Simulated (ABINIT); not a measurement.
Records of electronic-structure calculations.

### SrAl3 (Fm-3m): zone-centre phonons

Symmetry: Fm-3m, No. 225, cubic system. The conventional cell has a = 6.991 Å, b = 6.991 Å, c = 6.991 Å, α = 90.00°, β = 90.00°, γ = 90.00°. Nearest to Sr lie 8 Al at 3.03 Å. Nearest to Al lie 8 Al at 3.03 Å. Nearest to Al lie 4 Al at 3.03 Å and 4 Sr at 3.03 Å. Farther neighbours are not listed.

```xyz
4
Lattice="-3.4957 0.0000 3.4957 0.0000 3.4957 3.4957 -3.4957 3.4957 0.0000" Properties=species:S:1:pos:R:3 pbc="T T T"
Sr    0.0000    0.0000    0.0000
Al   -3.4957    3.4957    3.4957
Al   -5.2436    5.2436    5.2436
Al   -1.7479    1.7479    1.7479
```

```yaml
method: DFT PBEsol, scalar-relativistic, plane waves, PseudoDojo norm-conserving pseudopotentials
program: ABINIT 10.8.3
settings_of_one_run: cutoff 28 Ha, 6×6×6 k-mesh, nonlocal form spherical harmonics, Gaussian occupations, smearing width 0.01 Ha, q point (0, 0, 0), tolvrs 1.00e-10
notes: The structure was built from a prototype and need not be the compound’s stable phase. In a metal the frequencies hang on the k mesh and the smearing, most of all near Kohn anomalies. The runs are without spin polarisation, although the cell has an odd electron count or an open d or f shell, so a magnetic state was not tested.
space_group_after_relaxation: Fm-3m
volume_per_atom: 21.4 Å³
highest_optical_zone_centre_mode_no_lo_to_term: 242.8 cm⁻¹
lowest_optical_zone_centre_mode: 168.1 cm⁻¹
imaginary_optical_modes_at_the_zone_centre_no_q_mesh_in_this_session: none
```

At the PBEsol level the optical modes of SrAl3 (Fm-3m) at the zone centre run from 168 to 243 cm⁻¹. These are harmonic frequencies at zero temperature: anharmonic shifts and linewidths and thermal expansion are left out.

Wall times in the study that this comes from, which may hold more runs than are used here (ABINIT, PBEsol, SrAl3, 4 atoms), on shared hosts:

| run | k-mesh | cutoff | hardware | runs | wall time |
| --- | --- | --- | --- | --- | --- |
| single point | 4×4×4 | 28 Ha | 4 MPI ranks of Arm Neoverse V2 | 1 | 5.8 s |
| relax cell and atoms | 4×4×4 | 29 Ha | 4 MPI ranks of Arm Neoverse V2 | 2 | 8.8 to 41 s each |
| relax cell and atoms | 6×6×6 | 35 Ha | 4 MPI ranks of Arm Neoverse V2 | 1 | 57 s |
| single point | 6×6×6 | 28 Ha | 4 MPI ranks of Arm Neoverse V2 | 1 | 12 s |
| zone-centre linear response | 6×6×6 | 28 Ha | 4 MPI ranks of Arm Neoverse V2 | 1 | 76 s |
| zone-centre analysis | 6×6×6 | 28 Ha | 1 thread of Arm Neoverse V2 | 1 | 0.56 s |

Each time is that of one step. Some steps read the files of earlier runs, which need not all be listed here.

[Host names and launcher messages were left out of these logs when they were recorded.]

[Logs are printed without paths, hosts, clocks, repeated set-up lines and the standing remarks that a program may print on its own settings, such as how far it seeks lower states.]

[Hosts, paths, dates, database ids (printed as entryN), source tags and the programs' standing remarks are cut or masked in the printed files.]
